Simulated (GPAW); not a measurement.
## MoSeS (multilayer of trigonal-prismatic sheets): G0W0 with GPAW, start to end

Wanted: ground state, empty states, screening and self-energy for MoSeS (multilayer of trigonal-prismatic sheets).

Program: GPAW 26.7.0. Level of theory: LDA and many-body steps on it, plane waves. Results are calculated unless marked as measured.

This is a report of a sequence of runs, with most program output left out.

### Step 1. Starting point

The cell holds 9 atoms: 3 Mo, 3 S and 3 Se. Cell: a = 3.252 Å, b = 3.252 Å, c = 26.800 Å, α = 90.0°, β = 90.0°, γ = 120.0°. Vacuum lies along c.

The start is a generated structure, not a measured one.

### Step 2. Relaxation

This step: GPAW 26.7.0; DFT, LDA, plane waves, PAW.

A relaxation at this level of theory: leftover forces would pass straight into the levels.

run.py reads:

```python
import json
import numpy as np
from gpaw.mpi import world
from ase import Atoms
from ase.constraints import FixSymmetry
from ase.filters import FrechetCellFilter
from ase.optimize import BFGS
from gpaw import GPAW, PW, FermiDirac

atoms = Atoms(['Mo', 'S', 'Se', 'Mo', 'S', 'Se', 'Mo', 'S', 'Se'],
    cell=[[3.2525000000, 0.0000000000, 0.0000000000],
      [-1.6262500000, 2.8167476258, 0.0000000000],
      [0.0000000000, 0.0000000000, 26.8000000000]],
    scaled_positions=[[0.3333333333, 0.6666666667, 0.2652985074],
      [0.6666666667, 0.3333333333, 0.3257462687],
      [0.6666666667, 0.3333333333, 0.2048507463],
      [0.6666666667, 0.3333333333, 0.5000000000],
      [0.3333333333, 0.6666666667, 0.5604477613],
      [0.3333333333, 0.6666666667, 0.4395522387],
      [0.3333333333, 0.6666666667, 0.7347014926],
      [0.6666666667, 0.3333333333, 0.7951492537],
      [0.6666666667, 0.3333333333, 0.6742537313]],
    pbc=(True, True, False))
atoms.set_constraint(FixSymmetry(atoms))
atoms.calc = GPAW(mode=PW(550),
    xc='LDA',
    kpts={'size': (9, 9, 1), 'gamma': True},
    occupations=FermiDirac(0.02),
    convergence={'density': 1e-5},
    txt='relax.txt')
steps = []
opt = BFGS(FrechetCellFilter(atoms, mask=[1, 1, 0, 0, 0, 1]), logfile='bfgs.log')
opt.attach(lambda: steps.append([atoms.get_potential_energy(), atoms.cell[:], atoms.positions.copy(), atoms.get_forces()]))
converged = opt.run(fmax=0.03, steps=50)
res = {'converged': bool(converged), 'steps': steps, 'cell': atoms.cell[:], 'frac': atoms.get_scaled_positions()}

if world.rank == 0:
    with open('result.json', 'w') as f:
        json.dump(res, f, default=lambda x: x.tolist())
```

Run with:

```bash
$ mpirun -n 12 gpaw python run.py
```

Run time: 1.7 min. Hardware: 12 MPI ranks of Arm Neoverse V2, shared host; peak memory 3.7 GiB.

Relaxation path:

| step | energy less that of the first step (eV) | largest force (eV/Å) |
| --- | --- | --- |
| 1 | 0.0000 | 2.3180 |
| 2 | -0.2893 | 1.0615 |
| 3 | -0.4117 | 0.3626 |
| 4 | -0.4289 | 0.2890 |
| 5 | -0.4687 | 0.3219 |
| 6 | -0.4761 | 0.3195 |
| 7 | -0.5143 | 0.0817 |
| 8 | -0.5149 | 0.0186 |

The atoms that moved most (Å):

| atom | dx | dy | dz | length |
| --- | --- | --- | --- | --- |
| Mo1 | 0.000 | 0.000 | 0.064 | 0.064 |
| Mo4 | 0.000 | 0.000 | 0.058 | 0.058 |
| S8 | 0.000 | 0.000 | -0.052 | 0.052 |
| Mo7 | 0.000 | 0.000 | 0.052 | 0.052 |
| S5 | 0.000 | 0.000 | -0.042 | 0.042 |
| S2 | 0.000 | 0.000 | -0.036 | 0.036 |
| Se9 | 0.000 | 0.000 | -0.022 | 0.022 |
| Se6 | 0.000 | 0.000 | -0.015 | 0.015 |

### Step 3. Ground state

The ground-state density comes first.

run.py reads:

```python
import json
import numpy as np
from gpaw.mpi import world
from ase import Atoms
from gpaw import GPAW, PW, FermiDirac

atoms = Atoms(['Mo', 'S', 'Se', 'Mo', 'S', 'Se', 'Mo', 'S', 'Se'],
    cell=[[3.1783432627, 0.0000000000, 0.0000000000],
      [-1.5891716313, 2.7525260074, 0.0000000000],
      [0.0000000000, 0.0000000000, 26.8000000000]],
    scaled_positions=[[0.3333333333, 0.6666666667, 0.2676876895],
      [0.6666666667, 0.3333333333, 0.3243861153],
      [0.6666666667, 0.3333333333, 0.2046346276],
      [0.6666666667, 0.3333333333, 0.5021548938],
      [0.3333333333, 0.6666666667, 0.5588668109],
      [0.3333333333, 0.6666666667, 0.4389821407],
      [0.3333333333, 0.6666666667, 0.7366413068],
      [0.6666666667, 0.3333333333, 0.7931971203],
      [0.6666666667, 0.3333333333, 0.6734481356]],
    pbc=(True, True, False))
calc = GPAW(mode=PW(450),
    xc='LDA',
    kpts={'size': (12, 12, 1), 'gamma': True},
    occupations=FermiDirac(0.001),
    nbands=-10,
    convergence={'density': 1e-6, 'bands': -3},
    maxiter=100,
    txt='gs.txt')
atoms.calc = calc
res = {'energy': atoms.get_potential_energy()}
kpts = calc.get_ibz_k_points()
res['kpts'] = kpts
res['eigenvalues'] = [calc.get_eigenvalues(kpt=k) for k in range(len(kpts))]
res['n_electrons'] = calc.get_number_of_electrons()
calc.write('gs.gpw')

if world.rank == 0:
    with open('result.json', 'w') as f:
        json.dump(res, f, default=lambda x: x.tolist())
```

Run with:

```bash
$ mpirun -n 12 gpaw python run.py
```

The job ended after 35 s (12 MPI ranks; peak memory 2.1 GiB).

Numbers from this step:

- total energy: -71.6199 eV
- gap: 0.5750 eV
- k of the valence top: 0, 0, 0
- k of the conduction bottom: 0.3333, -0.1667, 0
- least direct gap: 0.8485 eV

The gap is indirect, with the least direct gap 0.27 eV higher.

### Step 4. Bands along the symmetry lines

The cheap functional maps the bands first; the places of the edges decide which points the dearer methods must see.

run.py reads:

```python
import json
import numpy as np
from gpaw.mpi import world
from gpaw import GPAW

path = [[0.000000, 0.000000, 0.000000],
    [0.062500, 0.000000, 0.000000],
    [0.125000, 0.000000, 0.000000],
    [0.187500, 0.000000, 0.000000],
    [0.250000, 0.000000, 0.000000],
    [0.312500, 0.000000, 0.000000],
    [0.375000, 0.000000, 0.000000],
    [0.437500, 0.000000, 0.000000],
    [0.500000, 0.000000, 0.000000],
    [0.479167, 0.041667, 0.000000],
    [0.458333, 0.083333, 0.000000],
    [0.437500, 0.125000, 0.000000],
    [0.416667, 0.166667, 0.000000],
    [0.395833, 0.208333, 0.000000],
    [0.375000, 0.250000, 0.000000],
    [0.354167, 0.291667, 0.000000],
    [0.333333, 0.333333, 0.000000],
    [0.291667, 0.291667, 0.000000],
    [0.250000, 0.250000, 0.000000],
    [0.208333, 0.208333, 0.000000],
    [0.166667, 0.166667, 0.000000],
    [0.125000, 0.125000, 0.000000],
    [0.083333, 0.083333, 0.000000],
    [0.041667, 0.041667, 0.000000],
    [0.000000, 0.000000, 0.000000]]
calc = GPAW('gs.gpw').fixed_density(kpts=path,
    symmetry='off',
    nbands=49,
    convergence={'bands': 45},
    txt='bands.txt')
res = {}
kpts = calc.get_ibz_k_points()
res['kpts'] = kpts
res['eigenvalues'] = [calc.get_eigenvalues(kpt=k) for k in range(len(kpts))]
res['n_electrons'] = calc.get_number_of_electrons()

if world.rank == 0:
    with open('result.json', 'w') as f:
        json.dump(res, f, default=lambda x: x.tolist())
```

Run with:

```bash
$ mpirun -n 12 gpaw python run.py
```

It took 21 s on 12 MPI ranks; peak memory 2.3 GiB; 4.1 min of CPU time.

Numbers from this step:

```yaml
gap: 0.5750 eV
k_of_the_valence_top: 0, 0, 0
k_of_the_conduction_bottom: 0.1667, 0.1667, 0
least_direct_gap: 0.8485 eV
```

The gap is 0.575 eV, as in the run before at this level.

Electronic bands along the path, in eV, zero at the top of the highest filled band:

| point | band 36 | band 37 | band 38 | band 39 | band 40 | band 41 | band 42 | band 43 |
| --- | --- | --- | --- | --- | --- | --- | --- | --- |
| Γ | -1.33 | -0.86 | -0.48 | 0.00 | 1.89 | 1.89 | 2.29 | 2.29 |
| halfway | -1.61 | -1.57 | -1.28 | -0.90 | 0.85 | 1.36 | 1.39 | 1.79 |
| M | -1.33 | -1.29 | -0.84 | -0.82 | 1.18 | 1.56 | 1.63 | 2.04 |
| halfway | -2.09 | -1.35 | -0.90 | -0.43 | 1.04 | 1.49 | 1.89 | 1.95 |
| K | -2.30 | -1.12 | -0.68 | -0.21 | 0.64 | 1.09 | 1.55 | 1.56 |
| halfway | -1.70 | -1.34 | -1.25 | -0.78 | 0.57 | 1.06 | 1.35 | 1.49 |
| Γ | -1.33 | -0.86 | -0.48 | 0.00 | 1.89 | 1.89 | 2.29 | 2.29 |

### Step 5. Empty states on the mesh, 6×6×1 mesh, 257 bands

The sums over transitions need many empty states on a uniform mesh; this step solves for them.

run.py reads:

```python
import json
import numpy as np
from gpaw.mpi import world
from gpaw import GPAW

calc = GPAW('gs.gpw').fixed_density(kpts={'size': (6, 6, 1), 'gamma': True},
    nbands=299,
    convergence={'bands': 257},
    txt='nscf.txt')
calc.write('full.gpw', mode='all')
res = {}
kpts = calc.get_ibz_k_points()
res['kpts'] = kpts
res['eigenvalues'] = [calc.get_eigenvalues(kpt=k) for k in range(len(kpts))]
res['n_electrons'] = calc.get_number_of_electrons()

if world.rank == 0:
    with open('result.json', 'w') as f:
        json.dump(res, f, default=lambda x: x.tolist())
```

Run with:

```bash
$ mpirun -n 12 gpaw python run.py
```

The job ended after 40 s (12 MPI ranks; peak memory 2.6 GiB; 8 min of CPU time).

This step gave:

```yaml
gap: 0.5750 eV
k_of_the_valence_top: 0, 0, 0
k_of_the_conduction_bottom: 0.3333, -0.1667, 0
least_direct_gap: 0.8485 eV
k_points_computed: 7
lowest_point_of_the_top_converged_band_above_the_valence_top: 48.39 eV
```

On this mesh the gap is 0.575 eV.

### Step 6. Screening and self-energy, 6×6×1 mesh, 114 bands, screening to 36 eV

Now the one-shot GW correction: screening in the RPA, then the self-energy of the levels asked for.

This step: G0W0 on LDA, plane waves, PAW.

run.py reads:

```python
import json
import numpy as np
from gpaw.mpi import world
from gpaw.response.g0w0 import G0W0

gw = G0W0('full.gpw',
    filename='gw',
    kpts=[0, 2, 4],
    bands=(37, 41),
    ecut=36,
    nbands=114,
    truncation='2D',
    integrate_gamma='sphere',
    q0_correction=True,
    frequencies={'type': 'nonlinear', 'domega0': 0.15, 'omega2': 15.0},
    eta=0.1,
    nblocksmax=True)
gw.calculate()
res = {mode: {k: v for k, v in r.items() if k != 'sigma_eskwn'}
       for mode, r in gw.all_results.items()}

if world.rank == 0:
    with open('result.json', 'w') as f:
        json.dump(res, f, default=lambda x: x.tolist())
```

Run with:

```bash
$ mpirun -n 12 gpaw python run.py
```

Wall time 34 s (12 MPI ranks); peak memory 5.1 GiB; 6.7 min of CPU time.

Numbers from this step:

```yaml
g0w0_gap_on_the_points_computed: 0.7741 eV
least_direct_g0w0_gap_on_the_computed_points: 1.189 eV
z_at_the_valence_top: 0.7445
z_at_the_conduction_bottom: 0.7483
starting_gap_on_the_mesh: 0.5750 eV
k_of_the_valence_top: 0, 0, 0
k_of_the_conduction_bottom: 0.3333, -0.1667, 0
```

The gap on the mesh goes from 0.57 eV to 0.77 eV, a correction of +0.20 eV.

Limits: finite bands, cutoff and mesh; no spin-orbit coupling. v1 is the top filled band, c1 the lowest empty one. Levels before and after the correction, in eV, zero at the valence-band top of each column:

|  | conduction bottom | valence top |
| --- | --- | --- |
| Kohn-Sham | 0.57 | 0.00 |
| G0W0 | 0.77 | 0.00 |

|  | level | energy (eV) |
| --- | --- | --- |
| Kohn-Sham | Γ v2 | -0.477 |
| Kohn-Sham | Γ v1 | 0.000 |
| Kohn-Sham | Γ c1-c2 | 1.893 |
| Kohn-Sham | (0.333 -0.167 0) v2 | -1.246 |
| Kohn-Sham | (0.333 -0.167 0) v1 | -0.780 |
| Kohn-Sham | (0.333 -0.167 0) c1 | 0.575 |
| Kohn-Sham | (0.333 -0.167 0) c2 | 1.057 |
| G0W0 | Γ v2 | -0.578 |
| G0W0 | Γ v1 | 0.000 |
| G0W0 | Γ c1-c2 | 2.156 |
| G0W0 | (0.333 -0.167 0) v2 | -1.447 |
| G0W0 | (0.333 -0.167 0) v1 | -0.957 |
| G0W0 | (0.333 -0.167 0) c1 | 0.774 |
| G0W0 | (0.333 -0.167 0) c2 | 1.331 |

### Step 7. Where the time went

Times are wall times on 12 MPI ranks of Arm Neoverse V2, shared host, good to a factor of about two.

| step | time | share | memory (GiB) |
| --- | --- | --- | --- |
| relaxation | 1.7 min | 44 % | 3.7 |
| ground state | 35 s | 15 % | 2.1 |
| bands along the symmetry lines | 21 s | 9 % | 2.3 |
| empty states on the mesh | 40 s | 17 % | 2.6 |
| screening and self-energy | 34 s | 14 % | 5.1 |

### Step 8. Summary of results

```
LDA gap              : 0.57 eV, indirect
G0W0 gap on the mesh : 0.77 eV
GW settings          : 6×6×1 mesh, 114 bands, screening to 36 eV, full frequency, Hilbert transform
known limits         : not at the basis limit; no spin-orbit coupling
```

In words: G0W0 moves the gap on the mesh from 0.57 eV to 0.77 eV (+0.20 eV), with Z of 0.74 and 0.75 at the edges. Only 3 of the mesh's irreducible points were corrected, so a valley elsewhere could overtake. The dearest step here is «relaxation». Bands and cutoff are finite, so the gap is not at the basis limit. The miss can reach some tenths of an eV and take either sign; the mesh is an error of its own. These stock PAW sets were not made for GW; the filled d or f shell of Se lies in the frozen core, which bears on start and correction. In the G0W0 run levels were corrected at 3 k points alone, so a gap called «on the mesh» is the least over those, and an edge elsewhere would be missed. Mesh or cutoff lie under what a gap needs, so these runs test behaviour and cost; their gaps are not to be quoted. The many-body steps are scalar-relativistic: spin-orbit coupling is not in them.

[Paths, hosts, dates, memory and timing lines, banners, echoed tables and standing remarks are left out of the program output.]

[Logs are printed without paths, hosts, clocks, repeated set-up lines and the standing remarks that a program may print on its own settings, such as how far it seeks lower states.]

[Runs of the session that timed out or met a known fault of the program may be left out.]

[Hosts, paths, dates, database ids (printed as entryN), source tags and the programs' standing remarks are cut or masked in the printed files.]
